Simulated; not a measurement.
## SnSeS (1T monolayer): band gap by G0W0 on PBEsol

How far does one-shot GW move the PBEsol gap of SnSeS (1T monolayer)?

Method: PBEsol, then G0W0 on it, plane waves, PAW.

## Step 1: The starting structure

The cell holds 3 atoms: 1 Sn, 1 S and 1 Se. Its edges and angles: a = 3.697 Å, b = 3.697 Å, c = 29.300 Å, α = 90.0°, β = 90.0°, γ = 120.0°. Vacuum lies along c.

The structure was relaxed with PBEsol-D3(BJ). The runs that relaxed it are not among those shown. The Coulomb interaction is cut off across the vacuum.

The logs state that the PAW files were generated under PBE.

## Step 2: Bands along the symmetry lines

Levels along a band path and on the mesh show where this functional puts the band edges.

This step: DFT, PBEsol, plane waves, PAW; PAW set soft_1.

Input file input.yaml:

```yaml
crystal:
  lattice:
    - [3.6969576326, 0.0, 0.0]
    - [-1.8484788163, 3.2016592265, 0.0]
    - [0.0, 0.0, 29.3]
  atoms:
    - { symbol: Sn, position: [0.0, 0.0, 0.5026077827] }
    - { symbol: S, position: [0.3333333333, 0.6666666667, 0.5523910675] }
    - { symbol: Se, position: [0.6666666667, 0.3333333333, 0.4476089325] }
  periodic: [true, true, false]
kpoints:
  mp_grid: { grid: [6, 6, 1] }
  band_path:
    path:
      - [0, 0, 0]
      - [0.5, 0, 0]
      - [0.3333333333333, 0.3333333333333, 0]
      - [0, 0, 0]
    npoints: 10
hamiltonian:
  xc: pbesol
  pseudopotentials: { kind: paw, paw: { folder: soft_1 }, xc_functional: pbe }
scf:
  occupations: { method: fermi_dirac, width: 0.02 }
  n_extra_bands: 5
output:
  eigenvalues: true
  write_density: true
  write_potential: true
  elf: true
  volumetric_format: npy
```

Run with:

```sh
> dft run input.yaml --threads 4 --pin off --max-ram 17510MiB --backend cpu --events-out ev --progress --plain --runs-dir out
```

Numbers of over 12 decimals in the logs are rounded to 6 here.

Log:

```text
scf.n_extra_bands = 5 over 18 filled bands (N_el = 36.0): the run solves 23 bands
Engine: dft, aarch64-unknown-linux-gnu
Pseudopotentials: kind: paw
Pseudopotential: Sn, paw, valence charge 14, recommended cutoff 420 eV (normal), soft_1/Sn.paw
Pseudopotential: S, paw, valence charge 6, recommended cutoff 420 eV (normal), soft_1/S.paw
Pseudopotential: Se, paw, valence charge 16, recommended cutoff 420 eV (normal), soft_1/Se.paw
Functional definition: PBEsol
  exchange = pbesol_x
  correlation = pbesol_c
Crystal: 3 atoms, lattice volume = 346.806 Å³
Basis set: ecut = 420 eV, 6829 PW (Γ)
Bands: 23, of which v1, the nominal top of the filled ones, is band 18 counted from 1 (17 counted from 0)
Symmetry: 6 space group operations
Space group: P3m1 (ITA 156), of the structure as read, at distance tolerance 7.0e-5 Å
k-points: 7 of 36 (time reversal used)
Non-local potential: Sn, projectors of the file, l = 0: 2, l = 1: 2, l = 2: 2, l = 3: 1
Non-local potential: S, projectors of the file, l = 0: 2, l = 1: 2, l = 2: 1
Non-local potential: Se, projectors of the file, l = 0: 2, l = 1: 2, l = 2: 3, l = 3: 1
PAW form: soft (Blöchl's): semilocal exchange-correlation on the pseudo side does not see the compensation charge
PAW frozen core: Sn, regenerated for the run's functional, and the local potential with it (the file was generated under x = pbe(κ = 0.804, μ = 0.219515), c = pbe(β = 0.066725))
PAW frozen core: S, regenerated for the run's functional, and the local potential with it (the file was generated under x = pbe(κ = 0.804, μ = 0.219515), c = pbe(β = 0.066725))
PAW frozen core: Se, regenerated for the run's functional, and the local potential with it (the file was generated under x = pbe(κ = 0.804, μ = 0.219515), c = pbe(β = 0.066725))
PAW one-centre angular grid: Sn, 590 points (default); XC on 64 Gauss nodes
PAW one-centre angular grid: S, 110 points (default); XC on 64 Gauss nodes
PAW one-centre angular grid: Se, 590 points (default); XC on 64 Gauss nodes
Initial density: superposition of atomic densities (neutral atoms: chi_scale 0, normalization atom)
Initial wavefunctions: pseudopotential atomic-orbital guess
Functional: x = pbesol(κ = 0.804, μ = 0.123457), c = pbesol(β = 0.046)
SCF iter   1: F=—  HF=-12260.394043 eV  |F-HF|=—  |Δ(HF+E_count)|=         —  Δρ=1.57e-2  dr2=1.29e0  ethr=3.10e-3  ⟨swp⟩=17.4  Hψ=1447  notcnv=0
preconditioner: auto → none  [insulator: Δε(μ)=1.172 eV  Ē_g=15.852 eV  σ=0.020 eV  W_gap=1.00  n_scr=16 (ndim 8)  ℏωp=10.2 eV  f_vac=0.762  D(μ)=0.00/eV (n_scr^D=0)  ε∞_Penn≈1.4]
SCF iter   2: F=—  HF=-12260.118370 eV  |F-HF|=—  |Δ(HF+E_count)|=   2.76e-1  Δρ=8.18e-3  dr2=7.13e-1  ethr=3.10e-3  ⟨swp⟩=5.0  Hψ=431  notcnv=0  defer=7
SCF iter   3: F=—  HF=-12260.197579 eV  |F-HF|=—  |Δ(HF+E_count)|=   7.92e-2  Δρ=7.12e-3  dr2=1.74e0  ethr=1.98e-3  ⟨swp⟩=5.3  Hψ=317  notcnv=0  defer=7  recentre
SCF iter   4: F=—  HF=-12260.029788 eV  |F-HF|=—  |Δ(HF+E_count)|=   1.68e-1  Δρ=4.21e-3  dr2=1.88e-1  ethr=1.98e-3  ⟨swp⟩=4.4  Hψ=294  notcnv=0  defer=6
SCF iter   5: F=—  HF=-12260.008773 eV  |F-HF|=—  |Δ(HF+E_count)|=   2.10e-2  Δρ=1.78e-3  dr2=7.60e-3  ethr=5.23e-4  ⟨swp⟩=3.3  Hψ=261  notcnv=0  defer=6
SCF iter   6: F=—  HF=-12260.008027 eV  |F-HF|=—  |Δ(HF+E_count)|=   7.47e-4  Δρ=2.31e-4  dr2=2.30e-4  ethr=2.11e-5  ⟨swp⟩=3.4  Hψ=328  notcnv=0  defer=6
SCF iter   7: F=—  HF=-12260.008016 eV  |F-HF|=—  |Δ(HF+E_count)|=   1.07e-5  Δρ=8.22e-5  dr2=1.06e-5  ethr=6.40e-7  ⟨swp⟩=3.0  Hψ=288  notcnv=0  defer=6
SCF iter   8: F=—  HF=-12260.008006 eV  |F-HF|=—  |Δ(HF+E_count)|=   1.02e-5  Δρ=1.99e-5  dr2=2.45e-6  ethr=2.95e-8  ⟨swp⟩=3.1  Hψ=338  notcnv=0  defer=6
SCF iter   9: F=-12260.008005 eV  HF=-12260.008005 eV  |F-HF|=5.26e-9  |Δ(HF+E_count)|=   4.61e-7  Δρ=4.95e-6  dr2=5.33e-8  ethr=2.78e-10  ⟨swp⟩=13.4  Hψ=950  notcnv=0
SCF 1 converged in 9 iterations: F = -12260.008005 eV  dr2 = 5.33e-8
  greatest PAW one-centre occupation: 1.000 electrons in one spin orbital (limit 2), on the Se atom at site 2 (counted from 0), in its partial waves of l = 2
NSCF: frozen V_eff on 31 k-points
WARN: The output density's exchange-correlation potential varies sharply where the density is thin. Do not read a vacuum level from v_tot or v_xc, or from such a field of the output density. On a cell that repeats whose density bears no net charge and no dipole along the vacuum's axis use v_es (v_loc + v_h of the components); under efield.dipole_correction with no amplitude use v_es + v_field, which holds any externa [...]
SCF converged after 9 iterations
Free energy (F): -12260.008005 eV
Harris-Foulkes:  -12260.008005 eV  (|F-HF|=5.26e-9)
Internal energy: -12260.008005 eV  (E = F + TS)
E sigma→0 (E₀):  -12260.008005 eV
Fermi energy:    -5.645590 eV
--- Per-component energies (eV) ---
  E_band       = -980.390079
  E_kinetic    = 385.380316
  E_local      = -62340.086185  (includes V_loc(G=0)·N_el)
  E_nonlocal   = -170.927181
  E_hartree    = 30961.744364
  E_xc         = -296.535642
  E_vxc        = -252.460643  (∫ρ·V_xc dr)
  E_paw        = -6976.797232  (= ΣΔE_a)
  E_vpaw       = -525.779657  (= ΣTr[D̂ρ^β])
  E_aug_tail   = -0.000085  (compensation charges beyond the density's cutoff)
  E_ewald      = 26175.858400
  E_core_change = 1.355241  (= ΣΔE_core)
  E_smearing   = -0.000000  (= −TS)
  E_closure    = 0.000000  (closes the sum)
  Σ components = -12260.008005   (vs F -12260.008005, Δ=0.00e0)
--- Band table (eV; the first three rows and the last of 7) ---
  k-point 0: bands = [... 14 lower, -7.0471, -7.0471, -6.0781, -6.0781, -4.2634, -2.8130, -1.2580, -1.2580, ... 1 higher]
  k-point 1: bands = [... 14 lower, -7.5830, -7.4886, -7.2648, -6.1713, -3.6609, -2.0459, -0.9645 (-0.9646°), -0.6677, ... 1 higher]
  k-point 2: bands = [... 14 lower, -8.6083, -8.3515, -7.0431, -6.4390, -4.6533, -1.8075, -0.6120, -0.1124, ... 1 higher]
  k-point 6: bands = [... 14 lower, -9.9828, -9.7087, -7.2467, -7.0839, -4.0979, -0.7551, -0.6508, 0.7298, ... 1 higher]
  ° read free of the cell's end (the report's vacuum.weakly_bound_levels)
```

Elapsed: 5.7 s, on 4 threads of Arm Neoverse V1, shared host; peak memory 0.57 GiB; 21 s of CPU time.

Reading the cycles: dr2 is the Hartree energy of the density residual (eV), the measure of convergence; HF is the Harris–Foulkes estimate of the energy, which meets the free energy F at convergence.

Numbers from this step:

```
filled bands                    : 18
gap                             : 0.8725 eV
valence top at                  : Γ
conduction bottom at            : M
least direct gap                : 1.368 eV
cell height                     : 29.30 Å
thickness between outer atoms   : 3.070 Å
ionisation potential (top face) : 6.234 eV
electron affinity (top face)    : 5.361 eV
```

Over mesh and path the gap is 0.872 eV, from k = Γ to k = (0.500, 0.000, 0.000). The least direct gap found is 1.368 eV, at k = (0.500, 0.000, 0.000). The program's warnings for this run: xc potential rough in thin density.

Electronic bands along the path, in eV, zero at the top of the highest nominally filled band:

```
  point  band 15  band 16  band 17  band 18  band 19  band 20  band 21  band 22
      Γ    -0.97    -0.97     0.00     0.00     1.81     3.27     4.82     4.82
halfway    -2.13    -1.92    -1.08    -0.22     2.00     4.24     5.58     5.79
      M    -2.58    -2.56    -0.94    -0.50     0.87     4.12     5.44     5.63
halfway    -3.47    -2.81    -1.12    -0.90     1.69     5.16     5.43     5.85
      K    -3.90    -3.63    -1.17    -1.01     1.98     5.32     5.43     6.81
halfway    -3.13    -1.73    -1.17    -0.67     2.36     4.91     5.19     5.80
      Γ    -0.97    -0.97     0.00     0.00     1.81     3.27     4.82     4.82
```

Electrostatic potential energy in the ca plane at fractional y = 0.000, with atoms of Sn within 0.2 Å of it. With pseudopotentials it is smooth inside the atoms' cores, unlike the true potential.

Values in eV, 6 rows by 16 columns, each cell a mean:
```
  0   0   0   0   0   0  -1  -5 -20 -19  -7  -1   0   0   0   0
  0   0   0   0   0   0  -2  -5 -13 -15  -4  -1   0   0   0   0
  0   0   0   0   0   0  -3  -8  -5  -5  -6  -2   0   0   0   0
  0   0   0   0   0   0  -2  -7  -6  -6  -6  -2   0   0   0   0
  0   0   0   0   0   0  -1  -4 -18 -20  -5  -1   0   0   0   0
  0   0   0   0   0   0  -1  -5 -18 -15  -8  -1   0   0   0   0
```
Columns run along c (16.0 Å, from fractional 0.20 to 0.75 of the cell; values clipped at the 3rd and 97th percentile), rows up along a (3.7 Å). Atoms in or near the plane, at fractional coordinates: Sn at (0.50, 0.00).

ELF in the ca plane at fractional y = 0.000, with atoms of Sn within 0.2 Å of it. It is the smooth field of the valence electrons, not physical close to the nuclei.

Ten even steps from '0' (0.00) to '9' (0.75), each cell a mean:
```
00000000000000012320002321000000000000000000
00000000000001224432123332100000000000000000
00000000000124667643334666531000000000000000
00000000001357999863236899864100000000000000
00000000001479999863136899985200000000000000
00000000001368999863236899975200000000000000
00000000000246788753335787652100000000000000
00000000000012345533233444210000000000000000
00000000000000012331013321000000000000000000
00000000000000002320002320000000000000000000
```
Columns run along c (16.0 Å, from fractional 0.25 to 0.80 of the cell), rows up along a (3.7 Å). Atoms in or near the plane, at fractional coordinates: Sn at (0.50, 0.00).

## Step 3: G0W0 on the 6×6×1 mesh

G0W0 replaces the xc potential by a self-energy built once from the orbitals of the start. Levels are corrected in the window of bands that the input names, at points of the mesh.

This step: G0W0 on PBEsol, plane waves, PAW; PAW set soft_1.

input.yaml, the sections that differ from step 2:

```yaml
kpoints:
  mp_grid: { grid: [6, 6, 1] }
scf:
  occupations: { method: fixed }
  convergence: { dr2_threshold: 1.0e-10 }
gw:
  n_empty_bands: 511
  ecut_chi: 75.0
  qp_bands: [v2, c2]
  qp_kpoints: band_edges
  screening: { model: contour_deformation }
# crystal, hamiltonian: as in step 2
# output: removed
```

Log:

```text
[...]
Crystal: 3 atoms, lattice volume = 346.806 Å³
Basis set: ecut = 420 eV, 6829 PW (Γ)
Bands: 22, of which v1, the nominal top of the filled ones, is band 18 counted from 1 (17 counted from 0)
Symmetry: 6 space group operations
[...]
k-points: 7 of 36 (time reversal used)
[...]
SCF iter   1: F=—  HF=-12260.395289 eV  |F-HF|=—  |Δ(HF+E_count)|=         —  Δρ=1.55e-2  dr2=1.25e0  ethr=3.10e-3  ⟨swp⟩=7.3  Hψ=817  notcnv=0  defer=13
[...]
SCF iter  12: F=-12260.008005 eV  HF=-12260.008005 eV  |F-HF|=8.37e-11  |Δ(HF+E_count)|=  1.46e-10  Δρ=7.27e-8  dr2=4.84e-11  ethr=1.00e-12  ⟨swp⟩=16.4  Hψ=940  notcnv=0
SCF 1 converged in 12 iterations: F = -12260.008005 eV  dr2 = 4.84e-11
[...]
NSCF: frozen V_eff on 7 k-points
G₀W₀ screening: q 1/7
[... further progress lines ...]
SCF converged after 12 iterations
Free energy (F): -12260.008005 eV
[...]
Internal energy: -12260.008005 eV  (E = F + TS)
E sigma→0 (E₀):  -12260.008005 eV
Fermi energy:    -6.077987 eV
[...]
--- Band table (eV; the first three rows and the last of 7) ---
  k-point 0: bands = [... 14 lower, -7.0469, -7.0469, -6.0780, -6.0780, -4.2632, -2.8129, -1.2579, -1.2579]
  k-point 1: bands = [... 14 lower, -7.5829, -7.4885, -7.2646, -6.1713, -3.6608, -2.0458, -0.9644, -0.6676]
  k-point 2: bands = [... 14 lower, -8.6082, -8.3514, -7.0430, -6.4389, -4.6532, -1.8074, -0.6119, -0.1123]
  k-point 6: bands = [... 14 lower, -9.9827, -9.7086, -7.2466, -7.0838, -4.0978, -0.7550, -0.6507, 0.7299]
--- G₀W₀: contour deformation, 7 samples at zero and on the imaginary axis and 3 off it, 36 q-points, 511 empty bands' worth ---
  eigenvalues of the whole cell's RPA ε∞ on this k-mesh (on a slab, of 1 + 4πα/V) = 1.1646, 3.0012, 3.0012; static W/v taken at q = 0 is 0.535198
  gw.qp_kpoints: band_edges: 6 of 7 stored k-points solved, in 1 pass; an edge of the gap read off the rows below is read off those points alone
    valence top: of the k-points left out ik 5 came nearest to being solved in a further pass, in band 18 (counted from 1, as in the quasiparticle table): it holds the edge there only if its correction is more favourable than any solved in that band by at least 0.758 eV; those differ by 0.102 eV
    conduction bottom: of the k-points left out ik 5 came nearest to being solved in a further pass, in band 19 (counted from 1, as in the quasiparticle table): it holds the edge there only if its correction is more favourable than any solved in that band by at least 0.939 eV; those differ by 0.106 eV
    ik  band        ε_KS         Σx   Σc(E_QP)       V_xc       Z   E_QP_lin       E_QP  E_QP is
     0    17     -6.0780   -17.7484     1.4961   -15.7776  0.7291    -6.5603    -6.5527  root
     0    18     -6.0780   -17.7484     1.4961   -15.7776  0.7291    -6.5603    -6.5527  root
     0    19     -4.2632   -11.0286    -3.0733   -14.7988  0.7672    -3.5462    -3.5663  root
     0    20     -2.8129    -8.3143    -3.7398   -12.7581  0.7720    -2.0930    -2.1089  root
     1    17     -7.2646   -16.9155     2.1859   -14.1238  0.7053    -7.8897    -7.8704  root
     1    18     -6.1713   -17.7678     1.5610   -15.7278  0.7256    -6.6580    -6.6502  root
     1    19     -3.6608   -11.6205    -3.3137   -15.6844  0.7404    -2.8883    -2.9106  root
     1    20     -2.0458    -7.8837    -3.7617   -12.3088  0.7698    -1.3697    -1.3823  root
     2    17     -7.0430   -17.3909     2.1666   -14.6191  0.7090    -7.6654    -7.6482  root
     2    18     -6.4389   -17.7434     1.6949   -15.5493  0.7198    -6.9476    -6.9380  root
     2    19     -4.6532   -10.6292    -3.0882   -14.4054  0.7510    -3.9508    -3.9652  root
     2    20     -1.8074    -7.8784    -3.8318   -12.3837  0.7604    -1.1240    -1.1339  root
     3    17     -7.0226   -17.3823     2.0925   -14.6957  0.7086    -7.6302    -7.6166  root
     3    18     -6.5734   -17.7399     1.7579   -15.4745  0.7161    -7.0906    -7.0809  root
     3    19     -5.2055   -10.6323    -2.8655   -14.1456  0.7532    -4.5461    -4.5577  root
     3    20     -1.9598    -7.7126    -3.8290   -12.2109  0.7708    -1.2773    -1.2905  root
     4    17     -7.2484   -16.9285     1.9324   -14.4646  0.7035    -7.7931    -7.7799  root
     4    18     -6.7498   -17.3467     1.9338   -14.8463  0.7160    -7.3298    -7.3164  root
     4    19     -3.7147   -11.7740    -3.3223   -15.8503  0.7325    -2.9370    -2.9607  root
     4    20     -1.1702    -7.7308    -4.0238   -12.4499  0.7630    -0.4557    -0.4749  root
     6    17     -7.2466   -17.3655     2.2604   -14.5318  0.6965    -7.8336    -7.8199  root
     6    18     -7.0838   -17.2334     1.9904   -14.6667  0.7098    -7.6737    -7.6601  root
     6    19     -4.0978   -11.0314    -3.2207   -14.9762  0.7381    -3.3548    -3.3737  root
     6    20     -0.7550    -7.8769    -4.0416   -12.5893  0.7517    -0.0657    -0.0843  root
```

Wall time 7.9 min (4 threads); peak memory 5.5 GiB.

This step gave:

```
bands summed                                    : 529
plane waves in the screening matrix             : 539
q-points in the mesh                            : 36
G0W0 gap over the corrected points              : 1.995 eV
k of the valence top                            : 0, 0, 0
k of the conduction bottom                      : 0, -0.5, 0
starting gap on the mesh                        : 0.8725 eV
Z at the valence top                            : 0.7291
Z at the conduction bottom                      : 0.7532
least direct G0W0 gap over the corrected points : 2.523 eV
```

Over 6 of 7 irreducible mesh points the G0W0 gap is 1.995 eV, from k = Γ to k = (0.000, -0.500, 0.000). The PBEsol gap of this run on the mesh is 0.873 eV. The two states that bound the G0W0 gap lie that far apart at the start, so the correction of the gap is 1.995 − 0.873 = +1.122 eV.

Labels follow the order of the start: v1 is the top filled band, c1 the lowest empty one; levels that stay degenerate share a row, the window can cut a multiplet, doubted levels are not marked in this list, bands outside the window were not corrected, and the list may be a part of the corrected levels. Levels before and after the correction, in eV, zero at the valence-band top of each column:

```
           conduction bottom  valence top
Kohn-Sham               0.87         0.00
     G0W0               2.00         0.00
```

```
                   level  occupation  energy (eV)
Kohn-Sham        Γ v2-v1           2        0.000
Kohn-Sham           Γ c1           0        1.815
Kohn-Sham           Γ c2           0        3.265
Kohn-Sham  (0 -0.5 0) v2           2       -0.945
Kohn-Sham  (0 -0.5 0) v1           2       -0.495
Kohn-Sham  (0 -0.5 0) c1           0        0.873
Kohn-Sham  (0 -0.5 0) c2           0        4.118
     G0W0        Γ v2-v1           2        0.000
     G0W0           Γ c1           0        2.986
     G0W0           Γ c2           0        4.444
     G0W0  (0 -0.5 0) v2           2       -1.064
     G0W0  (0 -0.5 0) v1           2       -0.528
     G0W0  (0 -0.5 0) c1           0        1.995
     G0W0  (0 -0.5 0) c2           0        5.262
```

The parts of the quasiparticle energy for the two states that bound the G0W0 gap, in eV on the run's own scale (QP = start + Σx + Σc − Vxc, with Σc at the quasiparticle energy):

```
             edge                       k  band   start       Σx      Σc      Vxc      Z      QP
      valence top                       Γ    17  −6.078  −17.748   1.496  −15.778  0.729  −6.553
conduction bottom  (0.000, -0.500, 0.000)    19  −5.205  −10.632  −2.865  −14.146  0.753  −4.558
```

(Continued in part 2 of 2.)

[Paths, hosts, dates, memory and timing lines, banners, echoed tables and standing remarks are left out of the program output.]

[Logs are printed without paths, hosts, clocks, repeated set-up lines and the standing remarks that a program may print on its own settings, such as how far it seeks lower states.]

[Runs of the session that timed out or met a known fault of the program may be left out.]

[Cells called generated may have been cut or substituted from an entry of the Crystallography Open Database or the Materials Project.]

[Hosts, paths, dates, database ids (printed as entryN), source tags and the programs' standing remarks are cut or masked in the printed files.]
